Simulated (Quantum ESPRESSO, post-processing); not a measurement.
# Ga2S2, layer by layer, part 4 of 7

What does each added layer of Ga2S2 bring in screening, and what does it do to the gap?

Quantum ESPRESSO 7.5; plane-wave DFT, PBE, GBRV ultrasoft pseudopotentials.

So far. Step 3 (Ground state, 1 layer: no field): The run needed 14 iterations to bring the estimated error under 1e-09 Ry; the largest force on any atom, held or free, is 0.08 eV/Å. Step 7 (Electrostatic potential, 1 layer): The slope in the vacuum is 0.100 eV/Å for an applied 0.10 V/Å, as it should be.

**8. Bands along a path, 1 layer: no field**

The density is frozen and the levels are solved along a path.

The input, n1.f0.bands.in:

```
&control
  prefix = 'n1.f0.bands'
  outdir = './out'
  pseudo_dir = './pseudo'
  calculation = 'bands'
  tefield = .true.
  dipfield = .true.
/
&system
  ibrav = 0
  nat = 4
  ntyp = 2
  ecutwfc = 40
  ecutrho = 200
  occupations = 'smearing'
  smearing = 'fd'
  degauss = 0.004
  edir = 3
  emaxpos = 0.97
  eopreg = 0.04
  eamp = 0.0
  nbnd = 29
/
&electrons
  conv_thr = 1e-07
  mixing_beta = 0.4
  electron_maxstep = 120
  mixing_mode = 'local-TF'
/
ATOMIC_SPECIES
  S   32.0600  s_pbe_v1.4.uspp.F.UPF
  Ga  69.7230  ga_pbe_v1.4.uspp.F.UPF
CELL_PARAMETERS angstrom
  3.58858134300000 0.00000000000000 0.00000000000000
  -1.79429067200000 3.10780260700000 0.00000000000000
  0.00000000000000 0.00000000000000 21.43875161000000
ATOMIC_POSITIONS crystal
  S   0.333333333300 0.666666666700 0.391748757900
  Ga  0.000000000000 0.000000000000 0.442827962000
  Ga  0.000000000000 0.000000000000 0.557172038000
  S   0.333333333300 0.666666666700 0.608251242100
K_POINTS crystal_b
4
  0.0000000000 0.0000000000 0.0000000000 12
  0.5000000000 0.0000000000 0.0000000000 12
  0.3333333333 0.3333333333 0.0000000000 12
  0.0000000000 0.0000000000 0.0000000000 1
```

Run with:

```bash
$ cp -r out/n1.f0.save out/n1.f0.bands.save
$ cp out/n1.f0.xml out/n1.f0.bands.xml
$ OMP_NUM_THREADS=1 mpirun -n 4 pw.x -nk 4 -in n1.f0.bands.in > n1.f0.bands.out
```

Output:

```text
[banner, memory and clock lines left out]
Program PWSCF v.7.5 starts

          URL

     Presently no symmetry can be used with electric field

     Atomic positions and unit cell read from directory:
     ./out/n1.f0.bands.save/

     G-vector sticks info

     bravais-lattice index     =            0
     lattice parameter (alat)  =       6.7814  a.u.
     unit-cell volume          =    1613.5124 (a.u.)^3
     number of atoms/cell      =            4
     number of atomic types    =            2
     number of electrons       =        50.00
     number of Kohn-Sham states=           29
     kinetic-energy cutoff     =      40.0000  Ry
     charge density cutoff     =     200.0000  Ry
     Exchange-correlation=  SLA  PW   PBX  PBC
                           (   1   4   3   4   0   0   0)

     celldm(1)=   6.781436  celldm(2)=   0.000000  celldm(3)=   0.000000
     celldm(4)=   0.000000  celldm(5)=   0.000000  celldm(6)=   0.000000

     crystal axes: (cart. coord. in units of alat)
               a(1) = (   1.000000   0.000000   0.000000 )
               a(2) = (  -0.500000   0.866025   0.000000 )
               a(3) = (   0.000000   0.000000   5.974158 )

     reciprocal axes: (cart. coord. in units 2 pi/alat)
               b(1) = (  1.000000  0.577350 -0.000000 )
               b(2) = (  0.000000  1.154701  0.000000 )
               b(3) = (  0.000000 -0.000000  0.167388 )

     PseudoPot. # 1 for S  read from file:
     ./pseudo/s_pbe_v1.4.uspp.F.UPF
     Pseudo is Ultrasoft + core correction, Zval =  6.0
     Generated by new atomic code, or converted to UPF format
     Using radial grid of  907 points,  6 beta functions with:
                l(1) =   0
                l(2) =   0
                l(3) =   1
                l(4) =   1
                l(5) =   2
                l(6) =   2
     Q(r) pseudized with  8 coefficients,  rinner =    1.300   1.300   1.300
                                                       1.300   1.300

     PseudoPot. # 2 for Ga read from file:
     ./pseudo/ga_pbe_v1.4.uspp.F.UPF
     Pseudo is Ultrasoft + core correction, Zval = 19.0
     Generated by new atomic code, or converted to UPF format
     Using radial grid of  871 points,  6 beta functions with:
                l(1) =   0
                l(2) =   0
                l(3) =   1
                l(4) =   1
                l(5) =   2
                l(6) =   2
     Q(r) pseudized with  8 coefficients,  rinner =    1.250   1.250   1.250
                                                       1.250   1.250

     atomic species   valence    mass     pseudopotential
     S                 6.00    32.06000     S ( 1.00)
     Ga               19.00    69.72300     Ga( 1.00)

     No symmetry found

   Cartesian axes

     site n.     atom                  positions (alat units)
         1        S      tau(   1) = (  -0.0000000   0.5773503   2.3403689  )
         2        Ga     tau(   2) = (   0.0000000   0.0000000   2.6455242  )
         3        Ga     tau(   3) = (   0.0000000   0.0000000   3.3286337  )
         4        S      tau(   4) = (  -0.0000000   0.5773503   3.6337890  )

     number of k points=    37  Fermi-Dirac smearing, width (Ry)=  0.0040
                       cart. coord. in units 2pi/alat
        k(    1) = (   0.0000000   0.0000000   0.0000000), wk =   0.0540541
        k(    2) = (   0.0416667   0.0240563   0.0000000), wk =   0.0540541
        k(    3) = (   0.0833333   0.0481125   0.0000000), wk =   0.0540541
        k(    4) = (   0.1250000   0.0721688   0.0000000), wk =   0.0540541
        k(    5) = (   0.1666667   0.0962250   0.0000000), wk =   0.0540541
        k(    6) = (   0.2083333   0.1202813   0.0000000), wk =   0.0540541
        k(    7) = (   0.2500000   0.1443376   0.0000000), wk =   0.0540541
        k(    8) = (   0.2916667   0.1683938   0.0000000), wk =   0.0540541
        k(    9) = (   0.3333333   0.1924501   0.0000000), wk =   0.0540541
        k(   10) = (   0.3750000   0.2165064   0.0000000), wk =   0.0540541
        k(   11) = (   0.4166667   0.2405626   0.0000000), wk =   0.0540541
        k(   12) = (   0.4583333   0.2646189   0.0000000), wk =   0.0540541
        k(   13) = (   0.5000000   0.2886751   0.0000000), wk =   0.0540541
        k(   14) = (   0.4861111   0.3127314   0.0000000), wk =   0.0540541
        k(   15) = (   0.4722222   0.3367877   0.0000000), wk =   0.0540541
        k(   16) = (   0.4583333   0.3608439   0.0000000), wk =   0.0540541
        k(   17) = (   0.4444444   0.3849002   0.0000000), wk =   0.0540541
        k(   18) = (   0.4305556   0.4089564   0.0000000), wk =   0.0540541
        k(   19) = (   0.4166667   0.4330127   0.0000000), wk =   0.0540541
        k(   20) = (   0.4027778   0.4570690   0.0000000), wk =   0.0540541
        k(   21) = (   0.3888889   0.4811252   0.0000000), wk =   0.0540541
        k(   22) = (   0.3750000   0.5051815   0.0000000), wk =   0.0540541
        k(   23) = (   0.3611111   0.5292377   0.0000000), wk =   0.0540541
        k(   24) = (   0.3472222   0.5532940   0.0000000), wk =   0.0540541
        k(   25) = (   0.3333333   0.5773503   0.0000000), wk =   0.0540541
        k(   26) = (   0.3055556   0.5292377   0.0000000), wk =   0.0540541
        k(   27) = (   0.2777778   0.4811252   0.0000000), wk =   0.0540541
        k(   28) = (   0.2500000   0.4330127   0.0000000), wk =   0.0540541
        k(   29) = (   0.2222222   0.3849002   0.0000000), wk =   0.0540541
        k(   30) = (   0.1944444   0.3367877   0.0000000), wk =   0.0540541
        k(   31) = (   0.1666667   0.2886751   0.0000000), wk =   0.0540541
        k(   32) = (   0.1388889   0.2405626   0.0000000), wk =   0.0540541
        k(   33) = (   0.1111111   0.1924501   0.0000000), wk =   0.0540541
        k(   34) = (   0.0833333   0.1443376   0.0000000), wk =   0.0540541
        k(   35) = (   0.0555556   0.0962250   0.0000000), wk =   0.0540541
        k(   36) = (   0.0277778   0.0481125   0.0000000), wk =   0.0540541
        k(   37) = (   0.0000000   0.0000000   0.0000000), wk =   0.0540541

     Dense  grid:    77103 G-vectors     FFT dimensions: (  32,  32, 192)

     Smooth grid:    55201 G-vectors     FFT dimensions: (  27,  27, 180)

     The potential is recalculated from file :
     ./out/n1.f0.bands.save/charge-density

     negative rho (up, down):  3.798E-04 0.000E+00

     Adding external electric field

     Computed dipole along edir(3) :
        Dipole               -0.0001 Ry au,         -0.0002 Debye
        Dipole field         -0.0000 Ry au,

        Potential amp.        0.0001 Ry
        Total length         38.8928 bohr

     Starting wfcs are   32 randomized atomic wfcs

[...]
-95.3202 -95.3200 -95.3190 -95.3187 -95.2817 -95.2673 -16.0885 -16.0135
   -15.8668 -15.7921 -15.7514 -15.6793 -15.6697 -15.6332 -15.5788 -15.4537
   -13.3789 -13.2507  -8.5083  -7.6829  -4.7936  -3.8845  -3.7078  -3.5496
    -2.9505   0.8224   1.0722   2.9061   3.1231

          k = 0.4722 0.3368 0.0000 (  6906 PWs)   bands (ev):

   -95.3202 -95.3200 -95.3190 -95.3187 -95.2817 -95.2673 -16.0881 -16.0135
   -15.8667 -15.7934 -15.7502 -15.6801 -15.6708 -15.6321 -15.5795 -15.4536
   -13.3680 -13.2409  -8.4973  -7.6703  -4.8054  -3.9630  -3.8406  -3.5164
    -2.9465   0.9057   1.1674   2.9795   3.1772

          k = 0.4583 0.3608 0.0000 (  6910 PWs)   bands (ev):

   -95.3202 -95.3200 -95.3191 -95.3187 -95.2817 -95.2673 -16.0874 -16.0136
   -15.8665 -15.7954 -15.7484 -15.6812 -15.6726 -15.6304 -15.5806 -15.4534
   -13.3502 -13.2249  -8.4795  -7.6500  -4.8369  -4.0657  -4.0176  -3.4903
    -2.9419   1.0184   1.3045   3.1050   3.2699

          k = 0.4444 0.3849 0.0000 (  6902 PWs)   bands (ev):

   -95.3202 -95.3199 -95.3191 -95.3187 -95.2817 -95.2673 -16.0865 -16.0137
   -15.8662 -15.7979 -15.7460 -15.6825 -15.6751 -15.6282 -15.5821 -15.4532
   -13.3264 -13.2034  -8.4561  -7.6228  -4.9055  -4.2263  -4.1572  -3.4662
    -2.9388   1.1290   1.4598   3.2834   3.3873

          k = 0.4306 0.4090 0.0000 (  6902 PWs)   bands (ev):

   -95.3201 -95.3199 -95.3190 -95.3187 -95.2817 -95.2673 -16.0856 -16.0139
   -15.8660 -15.8006 -15.7432 -15.6838 -15.6780 -15.6257 -15.5840 -15.4529
   -13.2976 -13.1776  -8.4284  -7.5902  -5.0234  -4.4522  -4.2081  -3.4419
    -2.9392   1.2083   1.6129   3.4234   3.5067

          k = 0.4167 0.4330 0.0000 (  6910 PWs)   bands (ev):

   -95.3202 -95.3199 -95.3191 -95.3187 -95.2818 -95.2673 -16.0847 -16.0143
   -15.8656 -15.8034 -15.7402 -15.6851 -15.6813 -15.6229 -15.5862 -15.4526
   -13.2652 -13.1485  -8.3985  -7.5542  -5.1812  -4.6807  -4.2129  -3.4170
    -2.9452   1.2391   1.7513   3.3512   3.7501

          k = 0.4028 0.4571 0.0000 (  6903 PWs)   bands (ev):

   -95.3201 -95.3199 -95.3191 -95.3187 -95.2818 -95.2673 -16.0840 -16.0148
   -15.8653 -15.8061 -15.7369 -15.6861 -15.6847 -15.6200 -15.5886 -15.4522
   -13.2309 -13.1179  -8.3687  -7.5174  -5.3552  -4.8988  -4.1832  -3.3919
    -2.9590   1.2217   1.8697   3.2849   3.9645

          k = 0.3889 0.4811 0.0000 (  6917 PWs)   bands (ev):

   -95.3201 -95.3199 -95.3191 -95.3188 -95.2818 -95.2673 -16.0835 -16.0153
   -15.8650 -15.8084 -15.7337 -15.6881 -15.6869 -15.6170 -15.5911 -15.4518
   -13.1968 -13.0875  -8.3419  -7.4832  -5.5228  -5.0946  -4.1322  -3.3678
    -2.9820   1.1706   1.9667   3.2468   4.0898

          k = 0.3750 0.5052 0.0000 (  6909 PWs)   bands (ev):

   -95.3201 -95.3199 -95.3191 -95.3188 -95.2818 -95.2673 -16.0832 -16.0160
   -15.8648 -15.8103 -15.7307 -15.6912 -15.6874 -15.6142 -15.5937 -15.4514
   -13.1654 -13.0596  -8.3207  -7.4551  -5.6674  -5.2574  -4.0703  -3.3459
    -3.0140   1.1059   2.0417   3.2323   4.1134

          k = 0.3611 0.5292 0.0000 (  6915 PWs)   bands (ev):

   -95.3201 -95.3200 -95.3190 -95.3188 -95.2818 -95.2673 -16.0831 -16.0165
   -15.8645 -15.8117 -15.7282 -15.6937 -15.6877 -15.6115 -15.5961 -15.4511
   -13.1394 -13.0365  -8.3070  -7.4359  -5.7772  -5.3786  -4.0079  -3.3281
    -3.0518   1.0461   2.0939   3.2320   4.0837

          k = 0.3472 0.5533 0.0000 (  6911 PWs)   bands (ev):

   -95.3200 -95.3200 -95.3190 -95.3189 -95.2818 -95.2673 -16.0832 -16.0170
   -15.8644 -15.8126 -15.7266 -15.6953 -15.6878 -15.6094 -15.5981 -15.4508
   -13.1216 -13.0209  -8.3009  -7.4265  -5.8450  -5.4521  -3.9578  -3.3161
    -3.0860   1.0048   2.1233   3.2371   4.0495

          k = 0.3333 0.5774 0.0000 (  6903 PWs)   bands (ev):

   -95.3200 -95.3200 -95.3190 -95.3190 -95.2817 -95.2672 -16.0832 -16.0172
   -15.8643 -15.8128 -15.7260 -15.6959 -15.6878 -15.6086 -15.5990 -15.4507
   -13.1150 -13.0151  -8.2998  -7.4245  -5.8676  -5.4763  -3.9372  -3.3117
    -3.1015   0.9901   2.1320   3.2402   4.0357

          k = 0.3056 0.5292 0.0000 (  6917 PWs)   bands (ev):

   -95.3201 -95.3200 -95.3190 -95.3189 -95.2819 -95.2673 -16.0827 -16.0162
   -15.8646 -15.8118 -15.7277 -15.6943 -15.6879 -15.6112 -15.5964 -15.4513
   -13.1460 -13.0422  -8.2922  -7.4172  -5.7832  -5.3897  -4.0344  -3.3321
    -3.0218   1.0502   2.1114   3.2197   4.0881

          k = 0.2778 0.4811 0.0000 (  6895 PWs)   bands (ev):

   -95.3201 -95.3199 -95.3189 -95.3188 -95.2818 -95.2673 -16.0801 -16.0124
   -15.8654 -15.8092 -15.7310 -15.6917 -15.6887 -15.6153 -15.5922 -15.4533
   -13.2463 -13.1302  -8.2381  -7.3534  -5.5565  -5.1652  -4.2780  -3.3973
    -2.8155   1.2163   2.0897   3.1539   4.2020

          k = 0.2500 0.4330 0.0000 (  6867 PWs)   bands (ev):

   -95.3200 -95.3198 -95.3188 -95.3186 -95.2817 -95.2673 -16.0740 -16.0049
   -15.8669 -15.8057 -15.7339 -15.6909 -15.6904 -15.6188 -15.5882 -15.4576
   -13.4149 -13.2791  -8.1113  -7.1897  -5.2293  -4.8518  -4.5638  -3.5061
    -2.5597   1.4462   2.1055   3.0714   4.3041

          k = 0.2222 0.3849 0.0000 (  6881 PWs)   bands (ev):

   -95.3201 -95.3198 -95.3189 -95.3186 -95.2818 -95.2673 -16.0637 -15.9928
   -15.8686 -15.8021 -15.7355 -15.6947 -15.6913 -15.6211 -15.5847 -15.4645
   -13.6361 -13.4766  -7.9232  -6.9142  -4.8416  -4.8079  -4.4862  -3.6460
    -2.3046   1.6796   2.1596   3.0389   4.3690

          k = 0.1944 0.3368 0.0000 (  6877 PWs)   bands (ev):

   -95.3200 -95.3198 -95.3188 -95.3185 -95.2818 -95.2674 -16.0486 -15.9755
   -15.8704 -15.7988 -15.7357 -15.7004 -15.6945 -15.6222 -15.5817 -15.4745
   -13.8874 -13.7032  -7.7212  -6.5394  -4.9547  -4.4101  -4.0976  -3.7953
    -2.0824   1.8623   2.2237   3.1138   4.4157

          k = 0.1667 0.2887 0.0000 (  6895 PWs)   bands (ev):

   -95.3200 -95.3198 -95.3189 -95.3185 -95.2818 -95.2674 -16.0290 -15.9525
   -15.8714 -15.7967 -15.7346 -15.7076 -15.6993 -15.6222 -15.5791 -15.4876
   -14.1466 -13.9388  -7.5723  -6.0955  -4.9222  -3.9778  -3.9277  -3.7069
    -1.9147   2.0037   2.2555   3.2595   4.3122

          k = 0.1389 0.2406 0.0000 (  6889 PWs)   bands (ev):

   -95.3199 -95.3197 -95.3190 -95.3185 -95.2818 -95.2674 -16.0061 -15.9238
   -15.8704 -15.7959 -15.7323 -15.7158 -15.7050 -15.6218 -15.5770 -15.5037
   -14.3960 -14.1658  -7.5210  -5.6380  -4.6807  -3.9854  -3.5686  -3.3464
    -1.8103   2.1672   2.2074   3.3338   4.1333

          k = 0.1111 0.1925 0.0000 (  6887 PWs)   bands (ev):

   -95.3199 -95.3198 -95.3187 -95.3185 -95.2818 -95.2674 -15.9826 -15.8894
   -15.8650 -15.7967 -15.7294 -15.7242 -15.7105 -15.6221 -15.5752 -15.5222
   -14.6219 -14.3703  -7.5537  -5.2709  -4.2611  -3.8821  -3.2099  -3.0326
    -1.7641   2.0379   2.3942   3.2269   4.0663

          k = 0.0833 0.1443 0.0000 (  6875 PWs)   bands (ev):

   -95.3198 -95.3197 -95.3186 -95.3185 -95.2818 -95.2674 -15.9632 -15.8524
   -15.8501 -15.7987 -15.7321 -15.7263 -15.7151 -15.6254 -15.5739 -15.5419
   -14.8142 -14.5413  -7.6253  -5.0924  -3.7371  -3.5432  -2.9230  -2.7823
    -1.7619   1.7414   2.6198   3.0339   4.0352

          k = 0.0556 0.0962 0.0000 (  6857 PWs)   bands (ev):

   -95.3197 -95.3197 -95.3184 -95.3184 -95.2818 -95.2674 -15.9511 -15.8324
   -15.8076 -15.8012 -15.7386 -15.7236 -15.7184 -15.6359 -15.5730 -15.5591
   -14.9640 -14.6704  -7.6977  -5.0510  -3.1960  -3.0672  -2.7187  -2.6036
    -1.7894   1.3651   2.4272   3.2042   3.8484

          k = 0.0278 0.0481 0.0000 (  6865 PWs)   bands (ev):

   -95.3197 -95.3197 -95.3184 -95.3184 -95.2818 -95.2674 -15.9456 -15.8124
   -15.8031 -15.7666 -15.7428 -15.7217 -15.7204 -15.6563 -15.5725 -15.5693
   -15.0612 -14.7508  -7.7484  -5.0537  -2.7488  -2.6414  -2.5983  -2.4978
    -1.8361   1.0156   2.0843   3.5137   3.7075

          k = 0.0000 0.0000 0.0000 (  6873 PWs)   bands (ev):

   -95.3197 -95.3197 -95.3184 -95.3184 -95.2818 -95.2675 -15.9441 -15.8038
   -15.8038 -15.7443 -15.7443 -15.7211 -15.7211 -15.6718 -15.5723 -15.5723
   -15.0954 -14.7781  -7.7664  -5.0582  -2.5588  -2.5588  -2.4629  -2.4629
    -1.8688   0.8635   1.9340   3.6590   3.6590

     XML data file, pseudopotentials, collected wavefunctions

                                        0.00s GPU  (     518 calls)
```

Elapsed: 41 s, on 4 MPI ranks of Arm Neoverse V1, shared host; peak memory 0.38 GiB; 2.7 min of CPU time.

Read from the output:

| Quantity | Value |
| --- | --- |
| dipole along the normal | -4.16e-5 e·Å |
| valence top, on the run's zero | -1.762 eV |
| conduction bottom, on the run's zero | 0.7917 eV |
| gap by band count | 2.554 eV |

Band numbers count within the set of bands kept for display. The electronic bands at the labelled points (eV, zero at the highest filled level of the SCF mesh; v1 is the highest filled band, c1 the lowest empty one):

```csv
point,v4,v3,v2,v1,c1,c2,c3,c4
Γ,-0.80,-0.70,-0.70,-0.11,2.63,3.70,5.42,5.42
halfway,-2.28,-1.53,-1.36,-0.10,3.24,3.58,5.58,5.60
M,-2.09,-1.88,-1.82,-1.19,2.55,2.80,4.64,4.87
halfway,-2.92,-2.45,-1.66,-1.18,3.00,3.51,5.11,5.51
K,-3.71,-2.18,-1.55,-1.34,2.75,3.89,5.00,5.80
halfway,-2.22,-2.17,-1.95,-0.15,3.77,4.02,5.02,6.07
Γ,-0.80,-0.70,-0.70,-0.11,2.63,3.70,5.42,5.42
```

Along this path the valence top lies between K and Γ and the conduction bottom at M.

**9. Polarisability from the dipole between 0 and 0.1 V/A, 1 layer**

Numbers from this step:

```
change of slope in the vacuum : 0.10000 eV/Å
polarisability a cell         : 5.618 Å³
sheet polarisability 4πα/A    : 6.330 Å
```

Change of the potential energy, second field less first against z:

```
z (Å)  change of the potential energy, second field less first (eV)
  0.0                                                        -0.377
  0.5                                                        -0.705
  1.0                                                        -0.655
  1.5                                                        -0.605
  2.0                                                        -0.555
  2.5                                                        -0.505
  3.0                                                        -0.455
  3.5                                                        -0.405
  4.0                                                        -0.355
  4.5                                                        -0.305
  5.0                                                        -0.255
  5.5                                                        -0.205
  6.0                                                        -0.157
  6.5                                                        -0.110
  7.0                                                       -0.0690
  7.5                                                       -0.0394
  8.0                                                       -0.0250
  8.5                                                       -0.0195
  9.0                                                       -0.0179
  9.5                                                       -0.0153
 10.0                                                      -0.00824
 10.5                                                      -0.00187
 11.0                                                       0.00249
 11.5                                                       0.00921
 12.0                                                        0.0158
 12.5                                                        0.0179
 13.0                                                        0.0197
 13.5                                                        0.0260
 14.0                                                        0.0424
 14.5                                                        0.0739
 15.0                                                         0.116
 15.5                                                         0.163
 16.0                                                         0.212
 16.5                                                         0.262
 17.0                                                         0.312
 17.5                                                         0.362
 18.0                                                         0.412
 18.5                                                         0.462
 19.0                                                         0.512
 19.5                                                         0.562
 20.0                                                         0.612
 20.5                                                         0.662
 21.0                                                         0.352
```

[end of part 4 of 7]

[Logs are printed without paths, hosts, clocks, repeated set-up lines and the standing remarks that a program may print on its own settings, such as how far it seeks lower states.]

[Hosts, paths, dates, database ids (printed as entryN), source tags and the programs' standing remarks are cut or masked in the printed files.]

[Maps of the electrostatic potential energy from the unnamed code leave out the sawtooth potential of an applied field or a dipole correction, so their vacuum need not be flat; planar profiles and work functions include it.]
